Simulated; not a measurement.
# Levels of theory for the phonons of Ca2H3F (built on the sites of a database entry of Ca2H3Br), part 3 of 4

Which level is worth its cost for the vibrations of Ca2H3F (built on the sites of a database entry of Ca2H3Br)?

DFT PBEsol, scalar-relativistic, plane waves, PAW (the session's first sound run).

So far, highest optical mode at the zone centre (no LO-TO term) (cm⁻¹): step 5 (phonons at this level, cutoff 420 eV, level PBEsol, PAW) 1217; step 7 (LDA, PAW, cell volume -5.4 %) 1255.

The structure was built from a prototype and need not be the compound's stable phase.

**8. Relaxation at the next level, cutoff 420 eV, level PBE, PAW**

PBE is the common GGA; it tends to give cells a little large. The cell is relaxed at this level first, starting from the base cell; the level goes from PBEsol, PAW to PBE, PAW.

This step: DFT PBE, scalar-relativistic, plane waves, PAW.

Input file input.yaml:

```yaml
crystal:
  lattice:
    - [3.6985622529, 2.8315e-06, 0.0]
    - [-1.8492835786, 3.2030474527, 0.0]
    - [0.0, 0.0, 5.5369326374]
  atoms:
    - { symbol: Ca, position: [0.6666666667, 0.3333333333, 0.2352612225] }
    - { symbol: Ca, position: [0.3333333333, 0.6666666667, 0.7647387775] }
    - { symbol: H, position: [0.6666666667, 0.3333333333, 0.8049210194] }
    - { symbol: H, position: [0.3333333333, 0.6666666667, 0.1950789806] }
    - { symbol: H, position: [0.0, 0.0, 0.0] }
    - { symbol: F, position: [0.0, 0.0, 0.5] }
kpoints:
  mp_grid: { grid: [9, 9, 4] }
hamiltonian:
  xc: pbe
scf:
  occupations: { method: fixed }
output:
  forces: true
  stress: true
  eigenvalues: true
  write_density: true
  write_potential: true
  elf: true
  volumetric_format: npy
relax:
  adjacent_minimum: "off"
  f_tol: 0.001
  max_steps: 60
  cell: { stress_tol: 0.01 }
```

Started as:

```console
$ dft run input.yaml --threads 8 --pin off --max-ram 14336MiB --backend cpu --events-out ev --progress --plain --runs-dir out
```

Numbers of over 12 decimals in the logs are rounded to 6 here.

The log of the run:

```text
[...]
Crystal: 6 atoms, lattice volume = 65.594 Å³
Basis set: ecut = 420 eV, 1303 PW (Γ), exchange–correlation on 50×50×80 points (8 copies of the dense FFT grid, shifted against one another)
Bands: 21, of which v1, the nominal top of the filled ones, is band 15 counted from 1 (14 counted from 0)
Symmetry: 12 space group operations
[...]
k-points: 43 of 324
[...]
- [-1.869821, 3.238619, -6.181463133473182e-18]
    - [4.626979705963801e-18, -8.014163936319406e-18, 5.725500]
  atoms:
    - { symbol: Ca, position: [0.666667, 0.333333, 0.230815] }
    - { symbol: Ca, position: [0.333333, 0.666667, 0.769185] }
    - { symbol: H, position: [0.666667, 0.333333, 0.808231] }
    - { symbol: H, position: [0.333333, 0.666667, 0.191769] }
    - { symbol: H, position: [0, 0, 1.5665022401206134e-19] }
    - { symbol: F, position: [0, 0, 0.5] }
[key lines of the parts left out:]
SCF converged after 7 iterations
Free energy (F): -4494.717928 eV
Fermi energy:    7.629493 eV
P = ⅓ Tr σ = 0.0005 GPa (0.005 kbar)
```

Wall time 6.8 s (8 threads of Arm Neoverse V2, shared host); peak memory 0.43 GiB.

Relaxation path:

| step | energy less that of the first step (eV) | largest force component (eV/Å) | pressure (GPa) | volume (Å³) |
| --- | --- | --- | --- | --- |
| 1 | 0.0000 | 0.0732 | 2.92 | 65.59 |
| 2 | -0.0020 | 0.2790 | -1.81 | 70.94 |
| 3 | -0.0033 | 0.3697 | -0.34 | 69.65 |
| 4 | -0.0248 | 0.0394 | -0.32 | 69.31 |
| 5 | -0.0265 | 0.0145 | 0.06 | 68.94 |
| 6 | -0.0265 | 0.0021 | 0.01 | 69.03 |
| 7 | -0.0265 | 0.0001 | 0.00 | 69.04 |
| 8* | -0.0343 | 0.0004 | 0.18 | 69.04 |
| 9 | -0.0341 | 0.0004 | 0.01 | 69.31 |
| 10 | -0.0340 | 0.0000 | 0.00 | 69.33 |
| 11* | -0.0345 | 0.0000 | 0.00 | 69.33 |
| 12 | -0.0345 | 0.0000 | 0.00 | 69.34 |
| 13* | -0.0345 | 0.0000 | 0.00 | 69.34 |

Relaxation steps marked * repeat the geometry before them on a plane-wave basis chosen anew for their cell, so energy and pressure can jump there. Relaxation step 3 was tried and not accepted.

The run keeps the 12 symmetry operations that it works with, so distortions that break them were not tested.

| conventional cell, symmetrised | before | after | change |
| --- | --- | --- | --- |
| a (Å) | 3.699 | 3.740 | +1.1 % |
| b (Å) | 3.699 | 3.740 | +1.1 % |
| c (Å) | 5.537 | 5.725 | +3.4 % |
| volume (Å³/atom) | 10.93 | 11.56 | +5.7 % |

The atoms that moved most (Å, as changes of fractional coordinates times the final cell):

| atom | dx | dy | dz | length |
| --- | --- | --- | --- | --- |
| Ca1 | 0.000 | 0.000 | -0.025 | 0.025 |
| Ca2 | 0.000 | 0.000 | 0.025 | 0.025 |
| H4 | 0.000 | 0.000 | -0.019 | 0.019 |
| H3 | 0.000 | 0.000 | 0.019 | 0.019 |

The relaxed structure:

```xyz
6
Lattice="3.7396 0.0000 0.0000 -1.8698 3.2386 0.0000 0.0000 0.0000 5.7255" Properties=species:S:1:pos:R:3 pbc="T T T"
Ca    1.8698    1.0795    1.3215
Ca    0.0000    2.1591    4.4040
H     1.8698    1.0795    4.6275
H     0.0000    2.1591    1.0980
H     0.0000    0.0000    0.0000
F     0.0000    0.0000    2.8627
```

The volume is 11.56 Å³/atom, +5.7 % against the base level.

The cell grew by 5.7 % in volume. From the first step to the last the energy fell by 0.034 eV, across changes of basis, and the largest move was 0.025 Å (Ca1 and 1 other atom alike).

**9. Phonons at this level, cutoff 420 eV, level PBE, PAW**

Phonons at this level's own cell.

Input file input.yaml:

```yaml
crystal:
  lattice:
    - [3.7396362036, 2.8629e-06, 0.0]
    - [-1.8698205812, 3.2386185218, 0.0]
    - [0.0, 0.0, 5.7254996482]
  atoms:
    - { symbol: Ca, position: [0.6666666667, 0.3333333333, 0.2308154233] }
    - { symbol: Ca, position: [0.3333333333, 0.6666666667, 0.7691845767] }
    - { symbol: H, position: [0.6666666667, 0.3333333333, 0.8082308414] }
    - { symbol: H, position: [0.3333333333, 0.6666666667, 0.1917691586] }
    - { symbol: H, position: [0.0, 0.0, 0.0] }
    - { symbol: F, position: [0.0, 0.0, 0.5] }
kpoints:
  mp_grid: { grid: [9, 9, 4] }
hamiltonian:
  xc: pbe
scf:
  occupations: { method: fixed }
output:
  eigenvalues: true
phonons:
  method: dfpt
  dielectric: true
  rigid_motions: translations
  raman: true
```

The log of the run:

```text
[...]
Crystal: 6 atoms, lattice volume = 69.343 Å³
Basis set: ecut = 420 eV, 1387 PW (Γ), exchange–correlation on 50×50×80 points (8 copies of the dense FFT grid, shifted against one another)
Bands: 21, of which v1, the nominal top of the filled ones, is band 15 counted from 1 (14 counted from 0)
Symmetry: 12 space group operations
k-points: 95 of 324 (irreducible under 2 space group operations, time reversal used)
[...]
615.58      2           120.9914                 0.0000               —
        724.25      1             0.0000              2167.0962           0.027
        780.63      1            12.5506                 0.0000               —
        943.95      1            33.6017                 0.0000               —
       1168.45      2             0.0000                53.1810           0.750
       1190.31      2            43.6905                 0.0000               —
[key lines of the parts left out:]
SCF converged after 10 iterations
Free energy (F): -4494.717928 eV
Fermi energy:    7.629494 eV
```

Elapsed: 4.3 min, on 8 threads; peak memory 3 GiB.

The highest optical mode at the zone centre (no LO-TO term) is 1190.3 cm⁻¹, -26.9 cm⁻¹ against the base run, at a volume +5.7 % from the base. Acoustic zeros apart, the lowest mode solved is real, 122 cm⁻¹.

The log warns of the k mesh: “the force constants stand on the 9×9×4 k-mesh, whose period is 13.02 times the interband length at k = (0.0000, 0.0000, -0.5000), direct gap 1.792 eV, under 14: take them and everything formed from them as unconverged”.

**10. Relaxation at the next level, cutoff 500 eV, level r2SCAN, PAW**

The meta-GGA r2SCAN uses the kinetic energy density and often gives cells nearer experiment than a GGA. The cell is relaxed at this level first, starting from the base cell; the level goes from PBEsol, PAW to r2SCAN, PAW, with a cutoff of 500 eV.

This step: DFT r2SCAN, scalar-relativistic, plane waves, PAW.

Input file input.yaml:

```yaml
crystal:
  lattice:
    - [3.6985622529, 2.8315e-06, 0.0]
    - [-1.8492835786, 3.2030474527, 0.0]
    - [0.0, 0.0, 5.5369326374]
  atoms:
    - { symbol: Ca, position: [0.6666666667, 0.3333333333, 0.2352612225] }
    - { symbol: Ca, position: [0.3333333333, 0.6666666667, 0.7647387775] }
    - { symbol: H, position: [0.6666666667, 0.3333333333, 0.8049210194] }
    - { symbol: H, position: [0.3333333333, 0.6666666667, 0.1950789806] }
    - { symbol: H, position: [0.0, 0.0, 0.0] }
    - { symbol: F, position: [0.0, 0.0, 0.5] }
kpoints:
  mp_grid: { grid: [9, 9, 4] }
hamiltonian:
  xc: r2scan
scf:
  occupations: { method: fixed }
output:
  forces: true
  stress: true
  eigenvalues: true
relax:
  adjacent_minimum: "off"
  f_tol: 0.001
  max_steps: 60
  cell: { stress_tol: 0.01 }
```

The log of the run:

```text
[...]
Crystal: 6 atoms, lattice volume = 65.594 Å³
Basis set: ecut = 500 eV, 1665 PW (Γ), exchange–correlation on 108×108×180 points (64 copies of the dense FFT grid, shifted against one another)
Bands: 21, of which v1, the nominal top of the filled ones, is band 15 counted from 1 (14 counted from 0)
Symmetry: 12 space group operations
[...]
k-points: 43 of 324
[...]
- [-1.864617, 3.229605, -2.2397322253473307e-18]
    - [1.6764955690437748e-18, -2.90377550424792e-18, 5.581626]
  atoms:
    - { symbol: Ca, position: [0.666667, 0.333333, 0.237191] }
    - { symbol: Ca, position: [0.333333, 0.666667, 0.762809] }
    - { symbol: H, position: [0.666667, 0.333333, 0.795054] }
    - { symbol: H, position: [0.333333, 0.666667, 0.204946] }
    - { symbol: H, position: [0, 0, 0] }
    - { symbol: F, position: [0, 0, 0.500000] }
[key lines of the parts left out:]
SCF converged after 7 iterations
Free energy (F): -4506.766971 eV
Fermi energy:    7.575047 eV
P = ⅓ Tr σ = -0.0024 GPa (-0.024 kbar)
```

Wall time 9.5 s (8 threads); peak memory 0.61 GiB.

Relaxation path:

| step | energy less that of the first step (eV) | largest force component (eV/Å) | pressure (GPa) | volume (Å³) |
| --- | --- | --- | --- | --- |
| 1 | 0.0000 | 0.0789 | 1.55 | 65.59 |
| 2 | -0.0032 | 0.0480 | -1.03 | 68.47 |
| 3 | -0.0104 | 0.0555 | 0.02 | 67.23 |
| 4 | -0.0069 | 0.1527 | 0.20 | 66.94 |
| 5 | -0.0112 | 0.0009 | 0.00 | 67.21 |
| 6 | -0.0112 | 0.0026 | -0.01 | 67.24 |
| 7 | -0.0112 | 0.0002 | 0.00 | 67.22 |
| 8* | -0.0118 | 0.0002 | 0.00 | 67.22 |

Relaxation steps marked * repeat the geometry before them on a plane-wave basis chosen anew for their cell, so energy and pressure can jump there. Relaxation step 4 was tried and not accepted.

Forces are held to the 12 operations that the run works with; a distortion that breaks them can't arise in this run.

| conventional cell, symmetrised | before | after | change |
| --- | --- | --- | --- |
| a (Å) | 3.699 | 3.729 | +0.8 % |
| b (Å) | 3.699 | 3.729 | +0.8 % |
| c (Å) | 5.537 | 5.582 | +0.8 % |
| volume (Å³/atom) | 10.93 | 11.20 | +2.5 % |

The atoms that moved most (Å, as changes of fractional coordinates times the final cell):

| atom | dx | dy | dz | length |
| --- | --- | --- | --- | --- |
| H4 | 0.000 | 0.000 | 0.055 | 0.055 |
| H3 | 0.000 | 0.000 | -0.055 | 0.055 |
| Ca2 | 0.000 | 0.000 | -0.011 | 0.011 |
| Ca1 | 0.000 | 0.000 | 0.011 | 0.011 |

The volume is 11.20 Å³/atom, +2.5 % against the base level.

**11. Phonons at this level, cutoff 500 eV, level r2SCAN, PAW**

Phonons at this level's own cell.

Input file input.yaml:

```yaml
crystal:
  lattice:
    - [3.7292288151, 2.855e-06, 0.0]
    - [-1.86461688, 3.2296054629, 0.0]
    - [0.0, 0.0, 5.5816264381]
  atoms:
    - { symbol: Ca, position: [0.6666666667, 0.3333333333, 0.2371911433] }
    - { symbol: Ca, position: [0.3333333333, 0.6666666667, 0.7628088567] }
    - { symbol: H, position: [0.6666666667, 0.3333333333, 0.7950540314] }
    - { symbol: H, position: [0.3333333333, 0.6666666667, 0.2049459686] }
    - { symbol: H, position: [0.0, 0.0, 0.0] }
    - { symbol: F, position: [0.0, 0.0, 0.5] }
kpoints:
  mp_grid: { grid: [9, 9, 4] }
hamiltonian:
  xc: r2scan
scf:
  occupations: { method: fixed }
output:
  eigenvalues: true
phonons:
  method: dfpt
  dielectric: true
  rigid_motions: translations
```

The log of the run:

```text
[...]
Crystal: 6 atoms, lattice volume = 67.225 Å³
Basis set: ecut = 500 eV, 1725 PW (Γ), exchange–correlation on 240×240×360 points (512 copies of the dense FFT grid, shifted against one another)
Bands: 21, of which v1, the nominal top of the filled ones, is band 15 counted from 1 (14 counted from 0)
Symmetry: 12 space group operations
k-points: 95 of 324 (irreducible under 2 space group operations, time reversal used)
[...]
ω (cm⁻¹)  modes    IR ((D/Å)²/amu)
[...]
optical modes at Γ + LO–TO along q̂ = [0.0000, 1.0000, 0.0000]:
      ω (cm⁻¹)  modes    IR ((D/Å)²/amu)
[...]
optical modes at Γ + LO–TO along q̂ = [0.0000, 0.0000, 1.0000]:
      ω (cm⁻¹)  modes    IR ((D/Å)²/amu)
[...]
788.87      1            20.3469
        989.56      1            29.8142
       1225.99      2             0.0000
       1245.76      2            45.5846
[key lines of the parts left out:]
SCF converged after 9 iterations
Free energy (F): -4506.766975 eV
Fermi energy:    7.575044 eV
```

Elapsed: 1.9 min, on 8 threads; peak memory 4.9 GiB; 15 min of CPU time.

The highest optical mode at the zone centre (no LO-TO term) is 1245.8 cm⁻¹, +28.5 cm⁻¹ against the base run, at a volume +2.5 % from the base. Acoustic zeros apart, the lowest mode solved is real, 154 cm⁻¹.

**12. Relaxation at the next level, cutoff 250 eV, level PBEsol, PAW, 250 eV**

This rung keeps the level and lowers the cutoff, to see what a cheap basis costs in accuracy. The cell is relaxed at this level first, starting from the base cell; the level goes from PBEsol, PAW to PBEsol, PAW, 250 eV, with a cutoff of 250 eV.

This step: DFT PBEsol, scalar-relativistic, plane waves, PAW.

Input file input.yaml:

```yaml
crystal:
  lattice:
    - [3.6985622529, 2.8315e-06, 0.0]
    - [-1.8492835786, 3.2030474527, 0.0]
    - [0.0, 0.0, 5.5369326374]
  atoms:
    - { symbol: Ca, position: [0.6666666667, 0.3333333333, 0.2352612225] }
    - { symbol: Ca, position: [0.3333333333, 0.6666666667, 0.7647387775] }
    - { symbol: H, position: [0.6666666667, 0.3333333333, 0.8049210194] }
    - { symbol: H, position: [0.3333333333, 0.6666666667, 0.1950789806] }
    - { symbol: H, position: [0.0, 0.0, 0.0] }
    - { symbol: F, position: [0.0, 0.0, 0.5] }
kpoints:
  mp_grid: { grid: [9, 9, 4] }
hamiltonian:
  xc: pbesol
scf:
  occupations: { method: fixed }
output:
  forces: true
  stress: true
  eigenvalues: true
basis:
  ecutwfc: 250.0
relax:
  adjacent_minimum: "off"
  f_tol: 0.001
  max_steps: 60
  cell: { stress_tol: 0.01 }
```

The log of the run:

```text
Warning: basis.ecutwfc = 250 eV is below the records' recommended 420 eV, and the density's cutoff is lower with it unless basis.ecutrho_ratio is high enough to keep the records' density cutoff: compare with a run at a higher cutoff
[...]
Crystal: 6 atoms, lattice volume = 65.594 Å³
[...]
- [-1.856702, 3.215896, 7.195867168015143e-19]
    - [-5.386286488213647e-19, 9.32932186170783e-19, 5.485612]
  atoms:
    - { symbol: Ca, position: [0.666667, 0.333333, 0.236755] }
    - { symbol: Ca, position: [0.333333, 0.666667, 0.763245] }
    - { symbol: H, position: [0.666667, 0.333333, 0.798606] }
    - { symbol: H, position: [0.333333, 0.666667, 0.201394] }
    - { symbol: H, position: [0, 0, 0] }
    - { symbol: F, position: [0, 0, 0.5] }
[key lines of the parts left out:]
SCF converged after 6 iterations
Free energy (F): -4436.742801 eV
Fermi energy:    8.178436 eV
P = ⅓ Tr σ = 0.0024 GPa (0.024 kbar)
```

Run time: 15 s. Hardware: 8 threads; peak memory 0.33 GiB.

The steps of the relaxation (22 of 50):

| step | energy less that of the first step (eV) | largest force component (eV/Å) | pressure (GPa) | volume (Å³) |
| --- | --- | --- | --- | --- |
| 1 | 0.0000 | 0.0318 | 0.14 | 65.59 |
| 3 | 0.0521 | 0.0416 | -0.55 | 65.81 |
| 6 | 0.0090 | 0.0001 | 0.01 | 65.63 |
| 8* | -0.0094 | 0.0009 | 0.05 | 65.64 |
| 10 | -0.0093 | 0.0002 | 0.00 | 65.64 |
| 13 | 0.0076 | 0.0003 | 0.00 | 65.65 |
| 15 | 0.0025 | 0.0004 | -0.02 | 65.64 |
| 17* | -0.0038 | 0.0000 | -0.05 | 65.63 |
| 20 | -0.0090 | 0.0002 | 0.00 | 65.61 |
| 22 | -0.0001 | 0.0008 | -0.01 | 65.59 |
| 24* | 0.0058 | 0.0005 | -0.03 | 65.59 |
| 27 | 0.0089 | 0.0005 | -0.01 | 65.56 |
| 29* | 0.0081 | 0.0002 | -0.03 | 65.55 |
| 31 | 0.0071 | 0.0009 | -0.02 | 65.55 |
| 34 | 0.0026 | 0.0018 | -0.01 | 65.53 |
| 36* | 0.0064 | 0.0009 | -0.01 | 65.53 |
| 38* | 0.0066 | 0.0002 | -0.01 | 65.52 |
| 41 | 0.0024 | 0.0001 | 0.02 | 65.51 |
| 43 | 0.0037 | 0.0000 | 0.00 | 65.51 |
| 45 | 0.0079 | 0.0002 | 0.00 | 65.51 |
| 48* | 0.0077 | 0.0000 | 0.00 | 65.51 |
| 50* | 0.0094 | 0.0003 | 0.00 | 65.51 |

Relaxation steps marked * repeat the geometry before them on a plane-wave basis chosen anew for their cell, so energy and pressure can jump there. Other such steps can lie between the rows shown. Relaxation step 2 was tried and not accepted.

The run keeps the 12 symmetry operations that it works with, so distortions that break them were not tested.

| conventional cell, symmetrised | before | after | change |
| --- | --- | --- | --- |
| a (Å) | 3.699 | 3.713 | +0.4 % |
| b (Å) | 3.699 | 3.713 | +0.4 % |
| c (Å) | 5.537 | 5.486 | -0.9 % |
| volume (Å³/atom) | 10.93 | 10.92 | -0.1 % |

The atoms that moved most (Å, as changes of fractional coordinates times the final cell):

| atom | dx | dy | dz | length |
| --- | --- | --- | --- | --- |
| H4 | 0.000 | 0.000 | 0.035 | 0.035 |
| H3 | 0.000 | 0.000 | -0.035 | 0.035 |
| Ca2 | 0.000 | 0.000 | -0.008 | 0.008 |
| Ca1 | 0.000 | 0.000 | 0.008 | 0.008 |

The volume is 10.92 Å³/atom, -0.1 % against the base level.

The cell shrank by 0.1 % in volume. The energy rose by 0.009 eV over the steps, and the largest move was 0.03 Å (H4).

**13. Phonons at this level, cutoff 250 eV, level PBEsol, PAW, 250 eV**

Phonons at this level's own cell.

Input file input.yaml:

```yaml
crystal:
  lattice:
    - [3.7133988615, 2.8429e-06, 0.0]
    - [-1.8567018927, 3.215896327, 0.0]
    - [0.0, 0.0, 5.485612279]
  atoms:
    - { symbol: Ca, position: [0.6666666667, 0.3333333333, 0.2367545544] }
    - { symbol: Ca, position: [0.3333333333, 0.6666666667, 0.7632454456] }
    - { symbol: H, position: [0.6666666667, 0.3333333333, 0.7986062757] }
    - { symbol: H, position: [0.3333333333, 0.6666666667, 0.2013937243] }
    - { symbol: H, position: [0.0, 0.0, 0.0] }
    - { symbol: F, position: [0.0, 0.0, 0.5] }
kpoints:
  mp_grid: { grid: [9, 9, 4] }
hamiltonian:
  xc: pbesol
scf:
  occupations: { method: fixed }
output:
  eigenvalues: true
basis:
  ecutwfc: 250.0
phonons:
  method: dfpt
  dielectric: true
  rigid_motions: translations
  raman: true
```

The log of the run:

```text
[...]
Crystal: 6 atoms, lattice volume = 65.509 Å³
Basis set: ecut = 250 eV, 579 PW (Γ), exchange–correlation on 40×40×60 points (8 copies of the dense FFT grid, shifted against one another)
Bands: 21, of which v1, the nominal top of the filled ones, is band 15 counted from 1 (14 counted from 0)
Symmetry: 12 space group operations
[...]
671.72      2           110.8437                 0.0000               —
        721.91      1             0.0000              2326.5118           0.031
        800.24      1            19.3146                 0.0000               —
        965.35      1            29.4585                 0.0000               —
       1197.24      2             0.0000                97.6895           0.750
       1211.85      2            41.4861                 0.0000               —
[key lines of the parts left out:]
SCF converged after 9 iterations
Free energy (F): -4436.742801 eV
Fermi energy:    8.178436 eV
```

The job ended after 6 min (8 threads; peak memory 4.7 GiB; 47 min of CPU time).

The highest optical mode at the zone centre (no LO-TO term) is 1211.8 cm⁻¹, -5.4 cm⁻¹ against the base run, at a volume -0.1 % from the base. Acoustic zeros apart, the lowest mode solved is real, 173 cm⁻¹.

The log warns of the k mesh: “the force constants stand on the 9×9×4 k-mesh, whose period is 12.03 times the interband length at k = (0.0000, 0.0000, -0.5000), direct gap 1.856 eV, under 14: take them and everything formed from them as unconverged”.

(Continued in part 4 of 4.)

[Logs are printed without paths, hosts, clocks, repeated set-up lines and the standing remarks that a program may print on its own settings, such as how far it seeks lower states.]

[Hosts, paths, dates, database ids (printed as entryN), source tags and the programs' standing remarks are cut or masked in the printed files.]
